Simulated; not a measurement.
# Metal on semiconductor: SiC/AlN/TiC, part 2 of 4

Wanted: barrier heights, local density of states and T(E) for SiC/AlN/TiC. The semiconductor is SiC zinc blende(111), undoped, with its far face capped by hydrogen, and the metal is TiC rock salt(111), with AlN wurtzite(0001) between them (whole bilayers). After relaxation the nearest pair at the metal is C–N at 2.32 Å, along the normal. The common net has a side of 3.097 Å, which strains the semiconductor by +0.0 %, the layer between by -1.1 % and the metal by +1.1 %, against typed lattice constants near PBE's. The first steps treat the bulk crystals alone.

PBE DFT, plane waves, PAW files (the session's first sound run).

So far. Step 2 (The strained electrode, electrode SiC zinc blende(111)): Little changed from the start: no atom moved by 0.005 Å and no cell edge by 0.1 %.

### 4. Relaxing the interfaces

System of this step: SiC/AlN/TiC. The cell holds 20 atoms: 6 C, 3 Si, 4 N, 4 Al, 2 Ti and 1 H. Its edges and angles: a = 3.097 Å, b = 3.097 Å, c = 37.802 Å, α = 90.0°, β = 90.0°, γ = 120.0°. Vacuum lies along c.

The bonds at the contact set its dipole, and with it the barrier heights, so the interface is relaxed first in a short slab. The dipole correction removes the field between the unlike outer faces.

File input.yaml:

```yaml
crystal:
  lattice:
    - [3.097, 0.0, 0.0]
    - [-1.5485, 2.6820806755, 0.0]
    - [0.0, 0.0, 37.8018404861]
  atoms:
    - { symbol: C, position: [0.0, 0.0, 0.2116299074] }
    - { symbol: Si, position: [0.33333333, 0.66666667, 0.228354405] }
    - { symbol: C, position: [0.33333333, 0.66666667, 0.2785278979] }
    - { symbol: Si, position: [0.66666667, 0.33333333, 0.2952523955] }
    - { symbol: C, position: [0.66666667, 0.33333333, 0.3454258884] }
    - { symbol: Si, position: [0.0, 0.0, 0.362150386] }
    - { symbol: "N", position: [0.0, 0.0, 0.4116188769] }
    - { symbol: Al, position: [0.33333333, 0.66666667, 0.427404662] }
    - { symbol: "N", position: [0.33333333, 0.66666667, 0.4785077968] }
    - { symbol: Al, position: [0.0, 0.0, 0.4942935819] }
    - { symbol: "N", position: [0.0, 0.0, 0.5453967167] }
    - { symbol: Al, position: [0.33333333, 0.66666667, 0.5611825018] }
    - { symbol: "N", position: [0.33333333, 0.66666667, 0.6122856366] }
    - { symbol: Al, position: [0.0, 0.0, 0.6280714217] }
    - { symbol: C, position: [0.33333333, 0.66666667, 0.657170534] }
    - { symbol: Ti, position: [0.66666667, 0.33333333, 0.6899704237] }
    - { symbol: C, position: [0.0, 0.0, 0.7227703133] }
    - { symbol: Ti, position: [0.33333333, 0.66666667, 0.755570203] }
    - { symbol: C, position: [0.66666667, 0.33333333, 0.7883700926] }
    - { symbol: H, position: [0.0, 0.0, 0.1825307951] }
kpoints:
  mp_grid: { grid: [8, 8, 1] }
scf:
  occupations: { method: fermi_dirac, width: 0.1 }
  max_iter: 150
hamiltonian:
  xc: pbe
efield:
  axis: 3
  dipole_correction: true
relax:
  f_tol: 0.04
  max_steps: 60
output:
  forces: true
```

Launch:

```bash
dft run input.yaml --threads 4 --pin off --max-ram 12288MiB --backend cpu --events-out ev --progress --plain --runs-dir out
```

Numbers of over 12 decimals in the logs are rounded to 6 here.

The log of the run:

```text
[...]
Crystal: 20 atoms, lattice volume = 313.997 Å³
Basis set: ecut = 420 eV, 6091 PW (Γ), exchange–correlation on 48×48×512 points (8 copies of the dense FFT grid, shifted against one another)
Bands: 67, of which v1, the nominal top of the filled ones, is band 47 counted from 1 (46 counted from 0)
Symmetry: 6 space group operations
[...]
k-points: 10 of 64 (time reversal used)
[...]
SCF iter   1: F=—  HF=-12122.283176 eV  |F-HF|=—  |Δ(HF+E_count)|=         —  Δρ=7.91e-3  dr2=4.01e0  ethr=1.77e-3  p=-0.227 e·Å  D=-1.31e-1 V/Å  ΔV_dip=4.95 eV  dr2_dipole=2.49e-2  V_vac-E_F(+/−)=6.67/1.73 eV  ⟨swp⟩=11.3  Hψ=4300  notcnv=0  defer=12
efield: sawtooth ramp at fractional position 0.9355 (placed from the atoms, in the widest stretch of the axis that holds none; the zero of the levels goes with the place), width 0.1000; the density the first Hamiltonian is built on has a dipole p = -0.227 e·Å; the dipole correction subtracts the counter field D = -1.31e-1 V/Å, which shifts the + side's vacuum level by +4.95 eV against the − side's; the planar-averaged density in the ramp window peaks in size at 7.9e-5 e/Å³
[...]
SCF iter   2: F=—  HF=-12122.153275 eV  |F-HF|=—  |Δ(HF+E_count)|=   1.30e-1  Δρ=4.74e-3  dr2=7.28e-1  ethr=1.77e-3  p=-0.200 e·Å  D=-1.15e-1 V/Å  ΔV_dip=4.36 eV  dr2_dipole=3.33e-1  V_vac-E_F(+/−)=6.81/2.45 eV  ⟨swp⟩=3.1  Hψ=1019  notcnv=0  defer=52
[...]
SCF iter   8: F=-12122.118060 eV  HF=-12122.118070 eV  |F-HF|=9.63e-6  |Δ(HF+E_count)|=   5.21e-6  Δρ=5.01e-5  dr2=1.33e-5  ethr=4.30e-8  p=-0.208 e·Å  D=-1.20e-1 V/Å  ΔV_dip=4.54 eV  dr2_dipole=4.93e-7  V_vac-E_F(+/−)=6.75/2.22 eV  ⟨swp⟩=4.9  Hψ=2035  notcnv=0
SCF 1 converged in 8 iterations: F = -12122.118060 eV  dr2 = 1.33e-5
[...]
relax step   1: F+E_penalty+E_count = -12122.11806021 eV  Δ(F+E_penalty+E_count) = +0.000e0 eV  max|allowed force component| = 3.433e0 eV/Å  Δτ_max = 0.0000 Å  (8 SCF iters, dr2 threshold 4.00e-5 eV, accepted)
[...]
SCF iter   1: F=—  HF=-12122.540499 eV  |F-HF|=—  |Δ(HF+E_count)|=         —  Δρ=8.13e-3  dr2=1.00e0  ethr=1.11e-3  p=-0.208 e·Å  D=-1.20e-1 V/Å  ΔV_dip=4.54 eV  dr2_dipole=7.90e-1  V_vac-E_F(+/−)=6.96/2.42 eV  ⟨swp⟩=1.1  Hψ=2427  notcnv=0  defer=44
efield: sawtooth ramp at fractional position 0.9355 (handed on by an earlier solve), width 0.1000; the density the first Hamiltonian is built on has a dipole p = -0.208 e·Å; the dipole correction subtracts the counter field D = -1.20e-1 V/Å, which shifts the + side's vacuum level by +4.54 eV against the − side's; the planar-averaged density in the ramp window peaks in size at 3.1e-6 e/Å³
[...]
SCF iter   2: F=—  HF=-12122.540489 eV  |F-HF|=—  |Δ(HF+E_count)|=   9.55e-6  Δρ=5.20e-3  dr2=4.19e-1  ethr=1.08e-3  p=-0.276 e·Å  D=-1.59e-1 V/Å  ΔV_dip=6.01 eV  dr2_dipole=1.03e-2  V_vac-E_F(+/−)=6.80/0.79 eV  ⟨swp⟩=4.3  Hψ=1773  notcnv=0  defer=56
[...]
SCF iter   7: F=-12122.466822 eV  HF=-12122.466834 eV  |F-HF|=1.22e-5  |Δ(HF+E_count)|=   1.22e-6  Δρ=4.94e-5  dr2=1.61e-5  ethr=1.08e-7  p=-0.219 e·Å  D=-1.26e-1 V/Å  ΔV_dip=4.78 eV  dr2_dipole=4.60e-7  V_vac-E_F(+/−)=6.79/2.01 eV  ⟨swp⟩=3.7  Hψ=2495  notcnv=0
SCF 2 converged in 7 iterations: F = -12122.466822 eV  dr2 = 1.61e-5
relax step   2: F+E_penalty+E_count = -12122.46682211 eV  Δ(F+E_penalty+E_count) = -3.488e-1 eV  max|allowed force component| = 2.386e0 eV/Å  Δτ_max = 0.0781 Å  (7 SCF iters, dr2 threshold 1.00e-4 eV, accepted)
[...]
SCF iter   8: F=-12122.677162 eV  HF=-12122.677191 eV  |F-HF|=2.94e-5  |Δ(HF+E_count)|=   9.93e-7  Δρ=5.72e-5  dr2=2.31e-5  ethr=1.08e-7  p=-0.227 e·Å  D=-1.31e-1 V/Å  ΔV_dip=4.96 eV  dr2_dipole=1.48e-5  V_vac-E_F(+/−)=6.86/1.91 eV  ⟨swp⟩=3.2  Hψ=2513  notcnv=0
SCF 3 converged in 8 iterations: F = -12122.677162 eV  dr2 = 2.31e-5
relax step   3: F+E_penalty+E_count = -12122.67716179 eV  Δ(F+E_penalty+E_count) = -2.103e-1 eV  max|allowed force component| = 9.325e-1 eV/Å  Δτ_max = 0.1173 Å  (8 SCF iters, dr2 threshold 1.00e-4 eV, accepted)
[...]
relax step   4: F+E_penalty+E_count = -12122.77395243 eV  Δ(F+E_penalty+E_count) = -9.679e-2 eV  max|allowed force component| = 7.424e-1 eV/Å  Δτ_max = 0.1512 Å  (8 SCF iters, dr2 threshold 1.00e-4 eV, accepted)
[...]
relax step   5: F+E_penalty+E_count = -12122.92193604 eV  Δ(F+E_penalty+E_count) = -1.480e-1 eV  max|allowed force component| = 5.856e-1 eV/Å  Δτ_max = 0.1934 Å  (8 SCF iters, dr2 threshold 8.42e-5 eV, accepted)
[...]
relax step   6: F+E_penalty+E_count = -12122.92802302 eV  Δ(F+E_penalty+E_count) = -6.087e-3 eV  max|allowed force component| = 6.665e-1 eV/Å  Δτ_max = 0.1935 Å  (8 SCF iters, dr2 threshold 1.00e-4 eV, accepted)
[...]
relax step   7: F+E_penalty+E_count = -12122.96461792 eV  Δ(F+E_penalty+E_count) = -3.659e-2 eV  max|allowed force component| = 3.538e-1 eV/Å  Δτ_max = 0.1149 Å  (7 SCF iters, dr2 threshold 1.00e-4 eV, accepted)
[...]
relax step   8: F+E_penalty+E_count = -12122.97025879 eV  Δ(F+E_penalty+E_count) = -5.641e-3 eV  max|allowed force component| = 2.035e-1 eV/Å  Δτ_max = 0.0139 Å  (5 SCF iters, dr2 threshold 3.53e-5 eV, accepted)
[...]
relax step   9: F+E_penalty+E_count = -12122.97153549 eV  Δ(F+E_penalty+E_count) = -1.277e-3 eV  max|allowed force component| = 2.048e-2 eV/Å  Δτ_max = 0.0089 Å  (5 SCF iters, dr2 threshold 1.17e-5 eV, accepted)
[...]
SCF iter   5: F=-12122.971543 eV  HF=-12122.971543 eV  |F-HF|=1.26e-8  |Δ(HF+E_count)|=   4.17e-8  Δρ=2.09e-6  dr2=2.26e-8  ethr=1.08e-10  p=-0.219 e·Å  D=-1.26e-1 V/Å  ΔV_dip=4.76 eV  dr2_dipole=3.12e-9  V_vac-E_F(+/−)=6.72/1.95 eV  ⟨swp⟩=5.2  Hψ=2327  notcnv=0
SCF 10 converged in 5 iterations: F = -12122.971543 eV  dr2 = 2.26e-8
relax step  10: F+E_penalty+E_count = -12122.97154276 eV  Δ(F+E_penalty+E_count) = -7.272e-6 eV  max|allowed force component| = 2.134e-2 eV/Å  Δτ_max = 0.0000 Å  (5 SCF iters, accepted)
SCF converged after 5 iterations
Free energy (F): -12122.971543 eV
[...]
Internal energy: -12122.842458 eV  (E = F + TS)
E sigma→0 (E₀):  -12122.907000 eV
Entropy (-TS):   -0.129085 eV (-6.454 meV/atom)
Fermi energy:    5.415320 eV
Dipole field:    D = -0.125992 V/Å  (p = -0.218629 e·Å, saw-weighted, corrected)
Work function:   Φ+ = 6.7170 eV   Φ− = 1.9542 eV
Levels:          The Fermi level and band energies are counted from a zero that moves with the ramp; work functions are not
[...]
--- Forces (eV/Å), atoms counted from 1 ---
  atom   1  C     -0.00000000     0.00000000    -0.00699643
  atom   2  Si     0.00000000    -0.00000000     0.00621916
  atom   3  C     -0.00000000     0.00000000    -0.00076796
  atom   4  Si     0.00000000    -0.00000000     0.00275463
  atom   5  C     -0.00000000     0.00000000    -0.01466532
  atom   6  Si     0.00000000    -0.00000000     0.01222748
  atom   7  N     -0.00000000     0.00000000    -0.00189987
  atom   8  Al     0.00000000    -0.00000000    -0.00537235
  atom   9  N     -0.00000000    -0.00000000    -0.00159799
  atom  10  Al    -0.00000000     0.00000000     0.00434788
  atom  11  N      0.00000000    -0.00000000    -0.00018739
  atom  12  Al     0.00000000    -0.00000000    -0.02134255
  atom  13  N      0.00000000    -0.00000000     0.02097837
  atom  14  Al    -0.00000000     0.00000000     0.00153894
  atom  15  C      0.00000000    -0.00000000     0.00437305
  atom  16  Ti     0.00000000    -0.00000000     0.00013812
  atom  17  C      0.00000000     0.00000000    -0.00359979
  atom  18  Ti    -0.00000000     0.00000000    -0.00209789
  atom  19  C     -0.00000000     0.00000000     0.00303274
  atom  20  H      0.00000000    -0.00000000     0.00296445
  max |Σ_I F_I| component: 4.73e-5 eV/Å
--- Relaxed structure (10 steps of the walk, 10 accepted, 0 SCFs on fresh bases) ---
  F+E_penalty+E_count = -12122.97154276 eV   max|allowed force component| = 2.134e-2 eV/Å
  atoms:
    - { symbol: C, position: [3.70074342231037e-17, -4.2188475233540944e-17, 0.209613] }
    - { symbol: Si, position: [0.333333, 0.666667, 0.225323] }
    - { symbol: C, position: [0.333333, 0.666667, 0.275542] }
    - { symbol: Si, position: [0.666667, 0.333333, 0.291909] }
    - { symbol: C, position: [0.666667, 0.333333, 0.342486] }
    - { symbol: Si, position: [3.700743422310354e-17, -4.218847523354121e-17, 0.358119] }
    - { symbol: N, position: [3.700743422310357e-17, -4.2188475233541055e-17, 0.405903] }
    - { symbol: Al, position: [0.333333, 0.666667, 0.424179] }
    - { symbol: N, position: [0.333333, 0.666667, 0.473286] }
    - { symbol: Al, position: [3.7007434223103535e-17, -4.2188475233541055e-17, 0.491644] }
    - { symbol: N, position: [3.700743422310366e-17, -4.218847523354135e-17, 0.540773] }
    - { symbol: Al, position: [0.333333, 0.666667, 0.559079] }
    - { symbol: N, position: [0.333333, 0.666667, 0.608124] }
    - { symbol: Al, position: [3.7007434223103695e-17, -4.218847523354135e-17, 0.630205] }
    - { symbol: C, position: [0.333333, 0.666667, 0.669600] }
    - { symbol: Ti, position: [0.666667, 0.333333, 0.698314] }
    - { symbol: C, position: [3.700743422310323e-17, -4.2188475233541653e-17, 0.732879] }
    - { symbol: Ti, position: [0.333333, 0.666667, 0.765083] }
    - { symbol: C, position: [0.666667, 0.333333, 0.794072] }
    - { symbol: H, position: [3.7007434223103775e-17, -4.218847523354092e-17, 0.180352] }
```

The job ended after 26 s (4 threads of Intel Xeon Platinum 8559C (Emerald Rapids), shared host; peak memory 0.9 GiB).

This run has no spin polarisation although its electron count is odd.

The steps of the relaxation:

```csv
step,energy less that of the first step (eV),largest force component (eV/Å)
1,0.0000,3.4335
2,-0.3488,2.3863
3,-0.5591,0.9325
4,-0.6559,0.7424
5,-0.8039,0.5856
6,-0.8100,0.6665
7,-0.8466,0.3538
8,-0.8522,0.2035
9,-0.8535,0.0205
10,-0.8535,0.0213
```

Forces are held to the 6 operations that the run works with; a distortion that breaks them can't arise in this run.

The atoms that moved most (Å):

```
atom     dx     dy      dz  length
 C15  0.000  0.000   0.470   0.470
 C17  0.000  0.000   0.382   0.382
Ti18  0.000  0.000   0.360   0.360
Ti16  0.000  0.000   0.315   0.315
  N7  0.000  0.000  -0.216   0.216
 C19  0.000  0.000   0.216   0.216
  N9  0.000  0.000  -0.197   0.197
 N11  0.000  0.000  -0.175   0.175
```

Numbers from this step:

| Quantity | Value |
| --- | --- |
| free energy | -12122.9715 eV |
| Fermi energy | 5.415 eV |
| work function, upper face | 6.717 eV |
| work function, lower face | 1.954 eV |
| dipole moment | -0.2186 e·Å |
| dipole field | -0.1260 V/Å |

The largest force component on a free atom ends at 0.021 eV/Å. The work functions of the outer faces are 1.95 and 6.72 eV.

[end of part 2 of 4]

[Logs are printed without paths, hosts, clocks, repeated set-up lines and the standing remarks that a program may print on its own settings, such as how far it seeks lower states.]

[Hosts, paths, dates, database ids (printed as entryN), source tags and the programs' standing remarks are cut or masked in the printed files.]
